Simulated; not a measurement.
# Bands by layer and vacuum level of TiN(100) with 1 of 4 top-layer N replaced by F, part 3 of 3

Aim: the bands that angle-resolved photoemission would see on TiN(100) with 1 of 4 top-layer N replaced by F, and the vacuum level.

DFT, PBE, plane-wave PAW, default files, scalar-relativistic.

So far: Starting point; Relaxing the atoms; Bands by layer.

## 3. Bands by layer (continued)

Maxima picked by a test of local sharpness, so broad peaks and shoulders can be missing; peaks within 0.45 eV of a curve's cut are left out. Valence peaks, by row:

| photon energy (eV) | binding energy (eV) | height (% of the maximum within 13 eV) | main shell | its share (%) |
| --- | --- | --- | --- | --- |
| 21.2 | 4.85 | 100 | N 2p | 75.47 |
| 21.2 | 0.4 | 29.17 | Ti 3d | 82.57 |
| 60 | 15.1 | 25.58 | N 2s | 70.02 |
| 60 | 6.7 | 64.1 | F 2p | 49.27 |
| 60 | 4.85 | 100 | N 2p | 53.75 |
| 60 | 0.4 | 50.54 | Ti 3d | 91.48 |
| 150 | 24.9 | 9.992 | F 2s | 95.77 |
| 150 | 15.1 | 54.3 | N 2s | 81.16 |
| 150 | 6.7 | 67.59 | F 2p | 49.67 |
| 150 | 4.85 | 100 | Ti 3d | 55.95 |
| 150 | 0.4 | 61.98 | Ti 3d | 93.74 |
| 1487 | 24.9 | 99.78 | F 2s | 97.87 |
| 1487 | 15.1 | 406.6 | N 2s | 92.91 |
| 1487 | 6.65 | 86.81 | F 2p | 30.68 |
| 1487 | 4.9 | 100 | Ti 3d | 48.78 |
| 1487 | 0.35 | 59.09 | Ti 3d | 82.51 |
| 5950 | 24.9 | 141.4 | F 2s | 97.46 |
| 5950 | 15.15 | 553.6 | N 2s | 88.1 |
| 5950 | 6.6 | 100 | Ti 4s | 70.17 |
| 5950 | 0.3 | 28.09 | Ti 4s | 42.65 |

From the Fermi level. Planar mean, electrostatic potential against z:

z (Å), planar mean, electrostatic potential (eV) and a bar from the least value:
```
      0.0        2.8 ##############################
      0.5        2.7 ##############################
      1.0        2.6 #############################
      1.5        2.4 #############################
      2.0        2.4 #############################
      2.5        2.4 #############################
      3.0        2.4 #############################
      3.5        2.4 #############################
      4.0        2.4 #############################
      4.5        2.3 #############################
      5.0        2.1 #############################
      5.5        1.4 ############################
      6.0       -1.0 ########################
      6.5      -10.3 ############
      7.0      -18.6 
      7.5      -10.6 ###########
      8.0       -2.5 ######################
      8.5       -7.7 ###############
      9.0      -18.4 
      9.5      -13.8 #######
     10.0       -3.6 #####################
     10.5       -5.6 ##################
     11.0      -16.5 ###
     11.5      -16.4 ###
     12.0       -4.9 ###################
     12.5       -4.3 ####################
     13.0      -12.6 ########
     13.5      -16.0 ####
     14.0       -7.3 ################
     14.5       -0.7 #########################
     15.0        2.2 #############################
     15.5        2.8 ##############################
     16.0        2.9 ##############################
     16.5        3.0 ##############################
     17.0        3.0 ##############################
     17.5        3.0 ##############################
     18.0        3.0 ##############################
     18.5        3.0 ##############################
     19.0        3.0 ##############################
     19.5        3.0 ##############################
     20.0        2.9 ##############################
```

The intensity has structure finer than the step of the table below, so its rows give means over 1 eV, whole bins alone (the curve runs from -26.8 to 1.38 eV). Peaks (eV: height): F K -6.9: 99.3; F K, E along x -6.9: 113; F K, E along y -6.9: 113; F K, E along z -6.6: 103; Ti L-alpha -15.1: 16.3, -4.9: 97.9, -0.3: 99.5.

Shapes are the site's partial DOS without matrix elements, which overweights lines from ligand s bands. Intensity against emission energy less the core level's binding energy, zero at the Fermi level; means over each step; 7 of 9 lines; values in % of the unpolarised maximum:

| emission energy less the core level's binding energy (eV) | F K | F K, E along x | F K, E along y | F K, E along z | Ti L-alpha | N K | N K, E along x |
| --- | --- | --- | --- | --- | --- | --- | --- |
| -26 | 0.0402 | 0.0362 | 0.0362 | 0.0483 | 0.162 | 0.0406 | 0.0411 |
| -25 | 0.0514 | 0.0403 | 0.0403 | 0.0737 | 0.261 | 0.0456 | 0.0464 |
| -24 | 0.0506 | 0.0451 | 0.0451 | 0.0615 | 0.218 | 0.0500 | 0.0507 |
| -23 | 0.0518 | 0.0509 | 0.0509 | 0.0535 | 0.195 | 0.0555 | 0.0561 |
| -22 | 0.0574 | 0.0578 | 0.0578 | 0.0565 | 0.221 | 0.0625 | 0.0631 |
| -21 | 0.0652 | 0.0663 | 0.0663 | 0.0630 | 0.274 | 0.0711 | 0.0718 |
| -20 | 0.0752 | 0.0769 | 0.0769 | 0.0720 | 0.363 | 0.0820 | 0.0826 |
| -19 | 0.0880 | 0.0902 | 0.0902 | 0.0835 | 0.527 | 0.0963 | 0.0968 |
| -18 | 0.104 | 0.107 | 0.107 | 0.0984 | 0.892 | 0.117 | 0.117 |
| -17 | 0.126 | 0.130 | 0.130 | 0.118 | 2.09 | 0.163 | 0.159 |
| -16 | 0.158 | 0.164 | 0.164 | 0.146 | 8.07 | 0.288 | 0.276 |
| -15 | 0.208 | 0.221 | 0.221 | 0.182 | 15.1 | 0.382 | 0.356 |
| -14 | 0.265 | 0.282 | 0.282 | 0.232 | 6.71 | 0.318 | 0.301 |
| -13 | 0.341 | 0.358 | 0.358 | 0.308 | 1.95 | 0.313 | 0.315 |
| -12 | 0.483 | 0.509 | 0.509 | 0.431 | 1.17 | 0.401 | 0.408 |
| -11 | 0.744 | 0.792 | 0.792 | 0.650 | 1.09 | 0.561 | 0.576 |
| -10 | 1.30 | 1.41 | 1.41 | 1.09 | 1.35 | 0.868 | 0.897 |
| -9 | 2.91 | 3.24 | 3.24 | 2.26 | 2.21 | 1.61 | 1.69 |
| -8 | 13.1 | 15.7 | 15.7 | 7.90 | 7.00 | 5.89 | 6.42 |
| -7 | 77.3 | 84.9 | 84.9 | 61.9 | 25.7 | 25.8 | 27.6 |
| -6 | 35.7 | 26.3 | 26.3 | 54.6 | 46.1 | 54.2 | 55.7 |
| -5 | 9.15 | 7.12 | 7.12 | 13.2 | 90.1 | 92.7 | 94.1 |
| -4 | 4.00 | 4.18 | 4.18 | 3.64 | 70.1 | 74.3 | 68.4 |
| -3 | 1.80 | 2.00 | 2.00 | 1.40 | 21.9 | 22.7 | 23.2 |
| -2 | 1.00 | 0.903 | 0.903 | 1.20 | 30.0 | 5.90 | 6.64 |
| -1 | 1.72 | 1.10 | 1.10 | 2.95 | 66.5 | 5.36 | 5.43 |
| 0 | 1.22 | 0.774 | 0.774 | 1.97 | 60.7 | 4.29 | 4.51 |

Sums over each group's atoms; left-over states aren't shared out by site. Site centres, by row:

| group | element | shell | occupied states | centre of occupied part (eV) | centre up to the window's top (eV) |
| --- | --- | --- | --- | --- | --- |
| layer 1 | F | 2s | 1.917 | -24.66 | -24.26 |
| layer 1 | F | 2p | 5.633 | -6.558 | -6.453 |
| layer 1 | Ti | 4s | 1.789 | -10.03 | -8.469 |
| layer 1 | Ti | 3d | 10.93 | -4.019 | -2.457 |
| layer 1 | N | 2s | 4.687 | -14.33 | -14.27 |
| layer 1 | N | 2p | 12.31 | -4.488 | -4.341 |
| layer 2 | Ti | 4s | 1.846 | -11.06 | -10.62 |
| layer 2 | Ti | 3d | 11.18 | -4.512 | -3.002 |
| layer 2 | N | 2s | 6.005 | -15.12 | -14.95 |
| layer 2 | N | 2p | 16.29 | -5.229 | -5.079 |
| layer 3 | N | 2s | 6.033 | -15.09 | -14.85 |
| layer 3 | N | 2p | 16.27 | -5.2 | -5.02 |
| layer 3 | Ti | 4s | 1.838 | -11.43 | -11.12 |
| layer 3 | Ti | 3d | 11.05 | -4.71 | -3.22 |
| other layers | Ti | 4s | 1.838 | -9.808 | -7.111 |
| other layers | Ti | 3d | 10.77 | -4.232 | -2.296 |
| other layers | N | 2s | 6.258 | -14.37 | -14.27 |
| other layers | N | 2p | 16.55 | -4.471 | -4.284 |

The spectra weight each projected shell by its atomic cross section (Dirac–Hartree–Slater) and angular factor, for unpolarised light with the analyser at 90° from the beam. Broadening, on top of any smearing of the DOS itself: a Gaussian of 0.6 eV and a Lorentzian of 0.1 eV plus 0.05 times the binding energy (full widths), Fermi edge at 300 K. Each atom is damped by exp[−depth/(λ cos θ)], θ = 30° from the normal, λ from the universal curve. Curves are cut 10 eV under the photon energy, above any shell that the free atom's threshold puts out of reach, or at the lower edge of the window: 11.2 eV at 21.2 eV, 26.9 eV at 60 eV, 26.9 eV at 150 eV, 26.9 eV at 1486.7 eV and 26.9 eV at 5950 eV. A star in tables and legends marks shells that hold the states left over by the projection (0.7 % of the filled ones), a stand-in for orbitals that the files don't project on. Dipole terms alone, which is rough above 3 keV; no background, satellites or final-state effects.

How the area divides among the shells (%):

| shell | 21.2 eV | 60 eV | 150 eV | 1486.7 eV | 5950 eV |
| --- | --- | --- | --- | --- | --- |
| F 2s | 0.0 | 1.3 | 3.8 | 13.5 | 15.7 |
| F 2p | 4.9 | 11.1 | 9.7 | 2.8 | 0.8 |
| Ti 4s | 0.1 | 0.3 | 0.7 | 7.2 | 19.0 |
| Ti 3d | 29.8 | 44.0 | 46.1 | 13.9 | 2.4 |
| N 2s | 0.0 | 9.4 | 18.9 | 56.6 | 60.4 |
| N 2p | 65.2 | 33.8 | 20.7 | 5.4 | 1.3 |

Cross sections used, in Mb an electron:

| shell | 21.2 eV | 60 eV | 150 eV | 1486.7 eV | 5950 eV |
| --- | --- | --- | --- | --- | --- |
| F 2s | - | 0.35 | 0.17 | 0.0014 | 3.0e-5 |
| F 2p | 2.0 | 1.1 | 0.16 | 1.3e-4 | 6.9e-7 |
| Ti 4s | 0.081 | 0.043 | 0.013 | 2.3e-4 | 1.0e-5 |
| Ti 3d | 2.5 | 1.2 | 0.16 | 9.2e-5 | 3.0e-7 |
| N 2s | - | 0.42 | 0.12 | 5.8e-4 | 1.0e-5 |
| N 2p | 3.1 | 0.61 | 0.053 | 2.8e-5 | 1.2e-7 |

Regions along c: top from 12.0 to 18.3 Å, middle from 8.4 to 12.0 Å.

The largest force component on a free atom is 0.021 eV/Å, so the atoms are at rest for these settings too. The starting moments died away, so the state found is non-magnetic. At the Fermi level the DOS is 20.03 states/eV a cell, and on the broadened curves Ti 3d holds 84 % of the total there.

## 4. What came out

| Quantity | Value |
| --- | --- |
| work function | 2.99 eV (other face 2.43 eV) |
| Ti 3d centre of the filled part above −10 eV, from the plotted curve, layer 1 | -3.25 eV |
| Ti 3d centre of the filled part above −10 eV, from the plotted curve, layer 3 | -3.80 eV |

The Fermi level of TiN(100) with 1 of 4 top-layer N replaced by F lies 2.99 eV (other face 2.43 eV) below the vacuum. Only the strongest levels a point were stored, too few to count surface states. At 21.2 eV the valence spectrum has its highest listed peaks within 10.8 eV at 0.4 eV (Ti 3d) and 4.8 eV (N 2p). At 1486.7 eV the valence spectrum has its highest listed peaks within 13 eV at 0.3 eV (Ti 3d), 4.9 eV (mixed, Ti 3d leading) and 6.7 eV (mixed, F 2p leading), and the deeper N 2s line at 15.1 eV is higher still. The shell named is the one with most of the intensity, cross sections included, not always the one with most states there. In the main run, from 1486.7 eV towards hard X-rays the Ti 4s share grows by 12 points, as its cross section falls more slowly with photon energy than those of the shells it gains on. The slab's own atoms span 7.3 Å, so bulk bands appear as a few quantum-well levels, and states of the two faces can mix. The program warns of density or levels in the vacuum in some of these runs, so vacuum levels and energy differences can be a little off.

Measured cost of the runs behind these results (PBE, spin-polarised, Ti16N15F, 32 atoms, k-mesh 6×6×1, cutoff 420 eV), all on 4 threads of Intel Xeon at 2.80GHz (Skylake/Cascade Lake), shared host:

| run | wall time |
| --- | --- |
| relaxation of atoms | 11 min |
| SCF, states at listed k-points and DOS | 12 min |

[Logs are printed without paths, hosts, clocks, repeated set-up lines and the standing remarks that a program may print on its own settings, such as how far it seeks lower states.]

[Hosts, paths, dates, database ids (printed as entryN), source tags and the programs' standing remarks are cut or masked in the printed files.]

[Maps of the electrostatic potential energy from the program leave out the sawtooth potential of an applied field or a dipole correction, so their vacuum need not be flat; work functions include it.]
